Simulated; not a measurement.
# ZrN/AlN/Zr: conductance against the thickness of the layer, part 2 of 6

How fast does the current through ZrN/AlN/Zr fall with each added layer? The lower electrode is ZrN rock salt(111), the upper one Zr hcp(0001); the barrier is AlN wurtzite(0001) (whole bilayers). In the first transport cell, after relaxation, the nearest pair of electrode and barrier is Zr–N at 2.17 Å, along the normal, at the lower face and Zr–N at 2.87 Å, along the normal, at the upper one. All share a net of side 3.253 Å, which strains the lower electrode by +0.0 %, the upper one by +0.7 % and the barrier by +3.9 %, against typed lattice constants near PBE's. The first steps treat the bulk electrodes alone.

PBE DFT, plane waves, PAW files (the session's first sound run).

So far: Starting point; The strained electrode, 6 atoms, electrode ZrN rock salt(111).

### 3. Layer spacing of the electrode, 2 atoms, electrode Zr hcp(0001)

System of this step: Zr. It takes space group P6_3/mmc (No. 194, hexagonal). The conventional cell has a = 3.253 Å, b = 3.253 Å, c = 5.144 Å, α = 90.00°, β = 90.00°, γ = 120.00°. Nearest to Zr lie 12 Zr at 3.18 to 3.25 Å.

The electrode is held to the junction's net and relaxed along the normal; its spacing is used for the ideal lead layers.

The input, input.yaml:

```yaml
crystal:
  lattice:
    - [3.253, 0.0, 0.0]
    - [-1.6265, 2.8171806385, 0.0]
    - [0.0, 0.0, 5.144230031]
  atoms:
    - { symbol: Zr, position: [0.0, 0.0, 0.0] }
    - { symbol: Zr, position: [0.3333333333, 0.6666666667, 0.5] }
kpoints:
  mp_grid: { grid: [12, 12, 6] }
scf:
  occupations: { method: fermi_dirac, width: 0.1 }
  max_iter: 150
hamiltonian:
  xc: pbe
relax:
  f_tol: 0.01
  max_steps: 40
  cell: { fix: [a, b, angles] }
```

Command:

```bash
> dft run input.yaml --threads 4 --pin off --max-ram 12288MiB --backend cpu --events-out ev --progress --plain --runs-dir out
```

Numbers of over 12 decimals in the logs are rounded to 6 here.

The log of the run:

```text
[...]
Crystal: 2 atoms, lattice volume = 47.143 Å³
Basis set: ecut = 420 eV, 929 PW (Γ), exchange–correlation on 48×48×72 points (8 copies of the dense FFT grid, shifted against one another)
Bands: 16, of which v1, the nominal top of the filled ones, is band 12 counted from 1 (11 counted from 0)
Symmetry: 24 space group operations
[...]
k-points: 76 of 864
[...]
SCF iter   1: F=—  HF=-8367.703242 eV  |F-HF|=—  |Δ(HF+E_count)|=         —  Δρ=2.81e-3  dr2=1.50e-3  ethr=1.77e-3  ⟨swp⟩=5.0  Hψ=11347  notcnv=0
automatic band count: the SCF goes on with 20 bands, as 16 were too few: the levels above may hold too much charge
[...]
SCF iter   2: F=—  HF=-8367.702480 eV  |F-HF|=—  |Δ(HF+E_count)|=   7.62e-4  Δρ=1.69e-3  dr2=5.86e-4  ethr=6.26e-6  ⟨swp⟩=2.8  Hψ=2947  notcnv=0
[...]
SCF iter   6: F=-8367.702786 eV  HF=-8367.702786 eV  |F-HF|=1.02e-10  |Δ(HF+E_count)|=   4.35e-9  Δρ=1.01e-6  dr2=1.27e-10  ethr=1.92e-10  ⟨swp⟩=2.0  Hψ=4850  notcnv=0
SCF 1 converged in 6 iterations: F = -8367.702786 eV  dr2 = 1.27e-10
[...]
relax step   1: F+E_penalty+E_count = -8367.70278595 eV  Δ(F+E_penalty+E_count) = +0.000e0 eV  max|allowed force component| = 6.361e-17 eV/Å  Δτ_max = 0.0000 Å  P = -0.584 GPa  Ω = 47.143 Å³  fix = [a, b, alpha, beta, gamma]  reactions: a -0.958, b -0.958 GPa  (6 SCF iters, dr2 threshold 1.00e-7 eV, accepted)
Crystal: 2 atoms, lattice volume = 47.217 Å³
Basis set: ecut = 420 eV, 941 PW (Γ), exchange–correlation on 48×48×72 points (8 copies of the dense FFT grid, shifted against one another)
Bands: 20, of which v1, the nominal top of the filled ones, is band 12 counted from 1 (11 counted from 0)
[...]
SCF iter   6: F=-8367.702795 eV  HF=-8367.702795 eV  |F-HF|=0.00e0  |Δ(HF+E_count)|=  1.82e-12  Δρ=8.33e-9  dr2=2.46e-14  ethr=1.00e-12  ⟨swp⟩=1.1  Hψ=3353  notcnv=0
SCF 2 converged in 6 iterations: F = -8367.702795 eV  dr2 = 2.46e-14
relax step   2: F+E_penalty+E_count = -8367.70279482 eV  Δ(F+E_penalty+E_count) = -8.876e-6 eV  max|allowed force component| = 5.089e-17 eV/Å  Δτ_max = 0.0000 Å  P = -0.734 GPa  Ω = 47.217 Å³  energy of the carried Pulay correction = -8.450e-6 eV  fix = [a, b, alpha, beta, gamma]  reactions: a -1.056, b -1.056 GPa  (6 SCF iters, dr2 threshold 6.81e-8 eV, accepted)
Crystal: 2 atoms, lattice volume = 47.191 Å³
[...]
SCF iter   6: F=-8367.702805 eV  HF=-8367.702805 eV  |F-HF|=1.82e-12  |Δ(HF+E_count)|=  1.82e-12  Δρ=2.21e-9  dr2=1.63e-15  ethr=1.00e-12  ⟨swp⟩=1.0  Hψ=3344  notcnv=0
SCF 3 converged in 6 iterations: F = -8367.702805 eV  dr2 = 1.63e-15
relax step   3: F+E_penalty+E_count = -8367.70280501 eV  Δ(F+E_penalty+E_count) = -1.019e-5 eV  max|allowed force component| = 3.701e-17 eV/Å  Δτ_max = 0.0000 Å  P = -0.681 GPa  Ω = 47.191 Å³  energy of the carried Pulay correction = -5.486e-6 eV  fix = [a, b, alpha, beta, gamma]  reactions: a -1.022, b -1.022 GPa  (6 SCF iters, dr2 threshold 1.99e-8 eV, accepted)
[...]
SCF iter   1: F=—  HF=-8367.702816 eV  |F-HF|=—  |Δ(HF+E_count)|=         —  Δρ=5.44e-6  dr2=4.08e-10  ethr=5.70e-8  ⟨swp⟩=3.6  Hψ=10357  notcnv=0
eigensolver tolerance schedule: the retry pair's looser diagonalisation over-reported the residual by 33490.87 of it (diagonalisation noise at 1.60 of the residual, at the tolerance the schedule requests for it); recorded, not acted on — ethr = c·dr2/N_el stays at c = 1.0e-1
[...]
SCF iter   2: F=—  HF=-8367.702811 eV  |F-HF|=—  |Δ(HF+E_count)|=   4.82e-6  Δρ=2.71e-6  dr2=9.38e-11  ethr=1.70e-12  ⟨swp⟩=2.9  Hψ=2896  notcnv=0
[...]
SCF iter   7: F=-8367.702811 eV  HF=-8367.702811 eV  |F-HF|=1.82e-12  |Δ(HF+E_count)|=  1.82e-12  Δρ=2.49e-10  dr2=9.43e-18  ethr=1.00e-12  ⟨swp⟩=2.0  Hψ=3914  notcnv=0
SCF 4 converged in 7 iterations: F = -8367.702811 eV  dr2 = 9.43e-18
relax step   4: F+E_penalty+E_count = -8367.70281135 eV  Δ(F+E_penalty+E_count) = -6.341e-6 eV  max|allowed force component| = 3.469e-17 eV/Å  Δτ_max = 0.0000 Å  P = -0.681 GPa  Ω = 47.191 Å³  fix = [a, b, alpha, beta, gamma]  reactions: a -1.022, b -1.022 GPa  stress off target by 7.33e-5 GPa on what of the cell is left free  SCF on the basis re-selected at this cell (its energy is not comparable with the rows above)  (7 SCF iters)
basis re-selected at this cell: Δ(F+E_penalty+E_count) = -6.341e-6 eV, ΔP = +0.000 GPa vs the last step (what re-selecting the basis moved, of the pressure what is left beyond the Pulay correction that the steps carried, after the strain that the cell walked since its last selection, with what the two solves' SCF thresholds leave and, on support functions, any second-order correction that the steps lacked; it is no m [...]
SCF converged after 7 iterations
Free energy (F): -8367.702811 eV
[...]
Internal energy: -8367.631596 eV  (E = F + TS)
E sigma→0 (E₀):  -8367.667204 eV
Entropy (-TS):   -0.071215 eV (-35.608 meV/atom)
Fermi energy:    13.766754 eV
[...]
--- Stress (GPa, compression-positive) ---
       -1.021911       0.000000      -0.000000
        0.000000      -1.021911       0.000000
       -0.000000       0.000000      -0.000073
  P = ⅓ Tr σ = -0.6813 GPa (-6.813 kbar)
--- Relaxed structure (3 steps of the walk, 3 accepted, 1 SCFs on fresh bases) ---
[...]
cell:  # Å, volume = 47.1910 Å³
    - [3.253000, 0, 0]
    - [-1.626500, 2.817181, 0]
    - [0, 0, 5.149442]
  atoms:
    - { symbol: Zr, position: [9.251858539620026e-18, -5.0885221963063406e-17, 0] }
    - { symbol: Zr, position: [0.333333, 0.666667, 0.5] }
```

Wall time 3.4 s (4 threads of Intel Xeon Platinum 8375C at 2.90GHz (Ice Lake), shared host); peak memory 0.47 GiB.

The steps of the relaxation:

```csv
step,energy less that of the first step (eV),largest force component (eV/Å),pressure (GPa),volume (Å³)
1,0.0000,0.0000,-0.58,47.14
2,0.0000,0.0000,-0.73,47.22
3,0.0000,0.0000,-0.68,47.19
4*,0.0000,0.0000,-0.68,47.19
```

Relaxation steps marked * repeat the geometry before them on a plane-wave basis chosen anew for their cell, so energy and pressure can jump there.

The run keeps the 24 symmetry operations that it works with, so distortions that break them were not tested.

```csv
"conventional cell, symmetrised",before,after,change
a (Å),3.253,3.253,-0.0 %
b (Å),3.253,3.253,-0.0 %
c (Å),5.144,5.149,+0.1 %
volume (Å³/atom),23.57,23.60,+0.1 %
```

Final coordinates:

```cif
data_structure
_symmetry_space_group_name_H-M 'P 1'
_symmetry_Int_Tables_number 1
_cell_length_a 3.2530
_cell_length_b 3.2530
_cell_length_c 5.1494
_cell_angle_alpha 90.000
_cell_angle_beta 90.000
_cell_angle_gamma 120.000
_cell_volume 47.19
loop_
_atom_site_label
_atom_site_type_symbol
_atom_site_fract_x
_atom_site_fract_y
_atom_site_fract_z
_atom_site_occupancy
Zr1 Zr 0.00000 0.00000 0.00000 1
Zr2 Zr 0.33333 0.66667 0.50000 1
```

This step gave:

| Quantity | Value |
| --- | --- |
| free energy | -8367.7028 eV |
| Fermi energy | 13.77 eV |
| pressure | -0.6813 GPa |

The cell grew by 0.1 % in volume.

### 4. Relaxation

System of this step: ZrN/AlN/Zr. The cell holds 16 atoms: 6 N, 6 Zr and 4 Al. Its edges and angles: a = 3.253 Å, b = 3.253 Å, c = 40.461 Å, α = 90.0°, β = 90.0°, γ = 120.0°. Vacuum lies along c.

The starting distances are typed guesses, too rough for a quantity that is exponential in distance. A short slab in vacuum serves: only the barrier and the layers next to it are taken over, and later cells can add or drop layers in the barrier's middle. The dipole correction removes the field that unlike faces would set up across the vacuum.

The input, input.yaml:

```yaml
crystal:
  lattice:
    - [3.253, 0.0, 0.0]
    - [-1.6265, 2.8171806385, 0.0]
    - [0.0, 0.0, 40.4609101275]
  atoms:
    - { symbol: "N", position: [0.0, 0.0, 0.1977217016] }
    - { symbol: Zr, position: [0.33333333, 0.66666667, 0.2305389904] }
    - { symbol: "N", position: [0.66666667, 0.33333333, 0.2633562791] }
    - { symbol: Zr, position: [0.0, 0.0, 0.2961735679] }
    - { symbol: "N", position: [0.0, 0.0, 0.3582087517] }
    - { symbol: Al, position: [0.33333333, 0.66666667, 0.3724463299] }
    - { symbol: "N", position: [0.33333333, 0.66666667, 0.4185374726] }
    - { symbol: Al, position: [0.0, 0.0, 0.4327750507] }
    - { symbol: "N", position: [0.0, 0.0, 0.4788661934] }
    - { symbol: Al, position: [0.33333333, 0.66666667, 0.4931037715] }
    - { symbol: "N", position: [0.33333333, 0.66666667, 0.5391949143] }
    - { symbol: Al, position: [0.0, 0.0, 0.5534324924] }
    - { symbol: Zr, position: [0.33333333, 0.66666667, 0.6115671892] }
    - { symbol: Zr, position: [0.0, 0.0, 0.675137559] }
    - { symbol: Zr, position: [0.33333333, 0.66666667, 0.7387079287] }
    - { symbol: Zr, position: [0.0, 0.0, 0.8022782984] }
kpoints:
  mp_grid: { grid: [8, 8, 1] }
scf:
  occupations: { method: fermi_dirac, width: 0.1 }
  max_iter: 150
hamiltonian:
  xc: pbe
efield:
  axis: 3
  dipole_correction: true
relax:
  f_tol: 0.04
  max_steps: 60
output:
  forces: true
```

The log of the run:

```text
[...]
Crystal: 16 atoms, lattice volume = 370.795 Å³
Basis set: ecut = 420 eV, 7383 PW (Γ), exchange–correlation on 48×48×576 points (8 copies of the dense FFT grid, shifted against one another)
Bands: 73, of which v1, the nominal top of the filled ones, is band 57 counted from 1 (56 counted from 0)
Symmetry: 6 space group operations
[...]
k-points: 10 of 64 (time reversal used)
[...]
SCF iter   1: F=—  HF=-29568.476022 eV  |F-HF|=—  |Δ(HF+E_count)|=         —  Δρ=9.84e-3  dr2=3.87e0  ethr=1.77e-3  p=0.190 e·Å  D=9.29e-2 V/Å  ΔV_dip=-3.76 eV  dr2_dipole=1.68e0  V_vac-E_F(+/−)=4.17/7.90 eV  ⟨swp⟩=9.3  Hψ=3617  notcnv=0  defer=2
efield: sawtooth ramp at fractional position 0.9500 (placed from the atoms, in the widest stretch of the axis that holds none; the zero of the levels goes with the place), width 0.1000; the density the first Hamiltonian is built on has a dipole p = 0.190 e·Å; the dipole correction subtracts the counter field D = 9.29e-2 V/Å, which shifts the + side's vacuum level by -3.76 eV against the − side's; the planar-averaged density in the ramp window peaks in size at 1.2e-4 e/Å³
[...]
SCF iter   2: F=—  HF=-29568.373726 eV  |F-HF|=—  |Δ(HF+E_count)|=   1.02e-1  Δρ=6.55e-3  dr2=1.87e0  ethr=1.77e-3  p=0.194 e·Å  D=9.46e-2 V/Å  ΔV_dip=-3.83 eV  dr2_dipole=2.82e0  V_vac-E_F(+/−)=4.07/7.90 eV  ⟨swp⟩=2.0  Hψ=877  notcnv=0  defer=6
[...]
SCF iter   8: F=-29568.358885 eV  HF=-29568.358885 eV  |F-HF|=8.68e-7  |Δ(HF+E_count)|=   3.62e-6  Δρ=1.70e-5  dr2=1.98e-6  ethr=3.51e-8  p=0.195 e·Å  D=9.50e-2 V/Å  ΔV_dip=-3.84 eV  dr2_dipole=9.70e-7  V_vac-E_F(+/−)=4.16/8.01 eV  ⟨swp⟩=4.5  Hψ=2200  notcnv=0
WARN: efield: at this solve's end the planar-averaged density reaches 2.63e-5 e/Å³ inside the ramp window [0.9253, 0.0747] (bound 1e-5 e/Å³); the window's nearer edge stands 4.98 Å from this solve's nearest atom along the axis. Its work functions, free energy, forces, stress, dipole, levels and responses can be off, and this figure does not tell by how much. A short vacuum, a low `basis.ecutwfc` or `basis.ecutrho_ratio` and negative occupations (`scf.occupations.method`) can put density there. See the manual's quickstart, § The vacuum guard
SCF 1 converged in 8 iterations: F = -29568.358885 eV  dr2 = 1.98e-6
[...]
relax step   1: F+E_penalty+E_count = -29568.35888455 eV  Δ(F+E_penalty+E_count) = +0.000e0 eV  max|allowed force component| = 5.419e0 eV/Å  Δτ_max = 0.0000 Å  (8 SCF iters, dr2 threshold 4.00e-5 eV, accepted)
[...]
SCF iter   1: F=—  HF=-29570.284505 eV  |F-HF|=—  |Δ(HF+E_count)|=         —  Δρ=1.87e-2  dr2=4.62e0  ethr=3.10e-3  p=0.195 e·Å  D=9.50e-2 V/Å  ΔV_dip=-3.84 eV  dr2_dipole=3.18e0  V_vac-E_F(+/−)=4.20/8.04 eV  ⟨swp⟩=5.9  Hψ=2222  notcnv=0  defer=4
efield: sawtooth ramp at fractional position 0.9500 (handed on by an earlier solve), width 0.1000; the density the first Hamiltonian is built on has a dipole p = 0.195 e·Å; the dipole correction subtracts the counter field D = 9.50e-2 V/Å, which shifts the + side's vacuum level by -3.84 eV against the − side's; the planar-averaged density in the ramp window peaks in size at 2.3e-5 e/Å³
[...]
SCF iter   2: F=—  HF=-29570.037766 eV  |F-HF|=—  |Δ(HF+E_count)|=   2.47e-1  Δρ=1.10e-2  dr2=7.27e-1  ethr=3.10e-3  p=0.133 e·Å  D=6.51e-2 V/Å  ΔV_dip=-2.63 eV  dr2_dipole=4.71e-3  V_vac-E_F(+/−)=4.12/6.75 eV  ⟨swp⟩=2.6  Hψ=1279  notcnv=0  defer=9
[...]
SCF iter   8: F=-29569.911711 eV  HF=-29569.911715 eV  |F-HF|=4.09e-6  |Δ(HF+E_count)|=   1.70e-5  Δρ=4.81e-5  dr2=1.02e-5  ethr=8.77e-8  p=0.165 e·Å  D=8.07e-2 V/Å  ΔV_dip=-3.27 eV  dr2_dipole=3.64e-7  V_vac-E_F(+/−)=4.16/7.42 eV  ⟨swp⟩=3.8  Hψ=2827  notcnv=0
[...]
SCF 2 converged in 8 iterations: F = -29569.911711 eV  dr2 = 1.02e-5
relax step   2: F+E_penalty+E_count = -29569.91171139 eV  Δ(F+E_penalty+E_count) = -1.553e0 eV  max|allowed force component| = 1.812e0 eV/Å  Δτ_max = 0.1947 Å  (8 SCF iters, dr2 threshold 1.00e-4 eV, accepted)
[...]
SCF iter   8: F=-29570.454283 eV  HF=-29570.454274 eV  |F-HF|=8.53e-6  |Δ(HF+E_count)|=   2.08e-5  Δρ=7.84e-5  dr2=1.85e-5  ethr=8.77e-8  p=0.104 e·Å  D=5.09e-2 V/Å  ΔV_dip=-2.06 eV  dr2_dipole=7.99e-7  V_vac-E_F(+/−)=4.14/6.20 eV  ⟨swp⟩=3.4  Hψ=2959  notcnv=0
[...]
SCF 3 converged in 8 iterations: F = -29570.454283 eV  dr2 = 1.85e-5
relax step   3: F+E_penalty+E_count = -29570.45428261 eV  Δ(F+E_penalty+E_count) = -5.426e-1 eV  max|allowed force component| = 8.187e-1 eV/Å  Δτ_max = 0.1945 Å  (8 SCF iters, dr2 threshold 1.00e-4 eV, accepted)
[...]
relax step   4: F+E_penalty+E_count = -29570.58837998 eV  Δ(F+E_penalty+E_count) = -1.341e-1 eV  max|allowed force component| = 3.144e-1 eV/Å  Δτ_max = 0.1942 Å  (8 SCF iters, dr2 threshold 7.50e-5 eV, accepted)
[...]
relax step   5: F+E_penalty+E_count = -29570.60612713 eV  Δ(F+E_penalty+E_count) = -1.775e-2 eV  max|allowed force component| = 1.320e-1 eV/Å  Δτ_max = 0.0745 Å  (8 SCF iters, dr2 threshold 1.46e-5 eV, accepted)
[...]
relax step   6: F+E_penalty+E_count = -29570.60903830 eV  Δ(F+E_penalty+E_count) = -2.911e-3 eV  max|allowed force component| = 8.700e-2 eV/Å  Δτ_max = 0.0446 Å  (8 SCF iters, dr2 threshold 2.57e-6 eV, accepted)
[...]
relax step   7: F+E_penalty+E_count = -29570.60962326 eV  Δ(F+E_penalty+E_count) = -5.850e-4 eV  max|allowed force component| = 9.386e-2 eV/Å  Δτ_max = 0.0113 Å  (8 SCF iters, accepted)
[...]
relax step   8: F+E_penalty+E_count = -29570.60991919 eV  Δ(F+E_penalty+E_count) = -2.959e-4 eV  max|allowed force component| = 1.892e-2 eV/Å  Δτ_max = 0.0047 Å  (5 SCF iters, dr2 threshold 3.83e-6 eV, accepted)
[...]
SCF iter   4: F=-29570.609923 eV  HF=-29570.609923 eV  |F-HF|=2.28e-8  |Δ(HF+E_count)|=   2.90e-8  Δρ=3.98e-6  dr2=7.27e-8  ethr=8.77e-11  p=0.085 e·Å  D=4.14e-2 V/Å  ΔV_dip=-1.68 eV  dr2_dipole=1.81e-10  V_vac-E_F(+/−)=4.14/5.82 eV  ⟨swp⟩=3.5  Hψ=2929  notcnv=0
SCF 9 converged in 4 iterations: F = -29570.609923 eV  dr2 = 7.27e-8
relax step   9: F+E_penalty+E_count = -29570.60992286 eV  Δ(F+E_penalty+E_count) = -3.670e-6 eV  max|allowed force component| = 1.880e-2 eV/Å  Δτ_max = 0.0000 Å  (4 SCF iters, accepted)
SCF converged after 4 iterations
Free energy (F): -29570.609923 eV
[...]
Internal energy: -29570.356745 eV  (E = F + TS)
E sigma→0 (E₀):  -29570.483334 eV
Entropy (-TS):   -0.253178 eV (-15.824 meV/atom)
Fermi energy:    5.982943 eV
Dipole field:    D = 0.041458 V/Å  (p = 0.084954 e·Å, saw-weighted, corrected)
Work function:   Φ+ = 4.1425 eV   Φ− = 5.8201 eV
Levels:          The Fermi level and band energies are counted from a zero that moves with the ramp; work functions are not
[...]
--- Forces (eV/Å), atoms counted from 1 ---
  atom   1  N      0.00000000    -0.00000000     0.00342746
  atom   2  Zr     0.00000000     0.00000000     0.01879564
  atom   3  N      0.00000000     0.00000000    -0.01700377
  atom   4  Zr     0.00000000     0.00000000    -0.01614008
  atom   5  N      0.00000000    -0.00000000     0.00694367
  atom   6  Al     0.00000000     0.00000000    -0.00129580
  atom   7  N      0.00000000    -0.00000000     0.01716015
  atom   8  Al    -0.00000000    -0.00000000    -0.00996819
  atom   9  N      0.00000000    -0.00000000    -0.00776558
  atom  10  Al     0.00000000     0.00000000     0.00456557
  atom  11  N      0.00000000     0.00000000    -0.00899280
  atom  12  Al     0.00000000    -0.00000000     0.00918965
  atom  13  Zr     0.00000000     0.00000000    -0.00055663
  atom  14  Zr     0.00000000    -0.00000000     0.00332073
  atom  15  Zr     0.00000000     0.00000000    -0.00258457
  atom  16  Zr     0.00000000    -0.00000000     0.00090763
  max |Σ_I F_I| component: 3.09e-6 eV/Å
--- Relaxed structure (9 steps of the walk, 9 accepted, 0 SCFs on fresh bases) ---
  F+E_penalty+E_count = -29570.60992286 eV   max|allowed force component| = 1.880e-2 eV/Å
  atoms:
    - { symbol: N, position: [4.365236501867564e-17, -2.487405508714072e-17, 0.214022] }
    - { symbol: Zr, position: [0.333333, 0.666667, 0.233259] }
    - { symbol: N, position: [0.666667, 0.333333, 0.275071] }
    - { symbol: Zr, position: [4.113827194455913e-17, -2.9902241235373736e-17, 0.303014] }
    - { symbol: N, position: [3.891958019347872e-17, -3.433962473753455e-17, 0.356701] }
    - { symbol: Al, position: [0.333333, 0.666667, 0.368556] }
    - { symbol: N, position: [0.333333, 0.666667, 0.416065] }
    - { symbol: Al, position: [3.82862543221421e-17, -3.560627648020778e-17, 0.428884] }
    - { symbol: N, position: [3.868261633920851e-17, -3.481355244607496e-17, 0.476466] }
    - { symbol: Al, position: [0.333333, 0.666667, 0.489417] }
    - { symbol: N, position: [0.333333, 0.666667, 0.536941] }
    - { symbol: Al, position: [3.849937585262701e-17, -3.5180033419237974e-17, 0.550343] }
    - { symbol: Zr, position: [0.333333, 0.666667, 0.607987] }
    - { symbol: Zr, position: [3.8356341287495436e-17, -3.5466102549501113e-17, 0.671510] }
    - { symbol: Zr, position: [0.333333, 0.666667, 0.736887] }
    - { symbol: Zr, position: [3.7897239047688306e-17, -3.638430702911538e-17, 0.796923] }
```

The job ended after 37 s (4 threads; peak memory 1 GiB).

Relaxation path:

```csv
step,energy less that of the first step (eV),largest force component (eV/Å)
1,0.0000,5.4188
2,-1.5528,1.8120
3,-2.0954,0.8187
4,-2.2295,0.3144
5,-2.2472,0.1320
6,-2.2502,0.0870
7,-2.2507,0.0939
8,-2.2510,0.0189
9,-2.2510,0.0188
```

Forces are held to the 6 operations that the run works with; a distortion that breaks them can't arise in this run.

The atoms that moved most (Å):

```
atom     dx     dy      dz  length
  N1  0.000  0.000   0.660   0.660
  N3  0.000  0.000   0.474   0.474
 Zr4  0.000  0.000   0.277   0.277
Zr16  0.000  0.000  -0.217   0.217
 Al8  0.000  0.000  -0.157   0.157
 Al6  0.000  0.000  -0.157   0.157
Al10  0.000  0.000  -0.149   0.149
Zr14  0.000  0.000  -0.147   0.147
```

Numbers from this step:

```
free energy  : -29570.6099 eV
Fermi energy : 5.983 eV
```

The largest force component on a free atom ends at 0.019 eV/Å. At one or more of this run's solves the program warned of density in the dipole ramp over its bound, where dipole, forces and levels can be off.

(Continued in part 3 of 6.)

[Logs are printed without paths, hosts, clocks, repeated set-up lines and the standing remarks that a program may print on its own settings, such as how far it seeks lower states.]

[Hosts, paths, dates, database ids (printed as entryN), source tags and the programs' standing remarks are cut or masked in the printed files.]
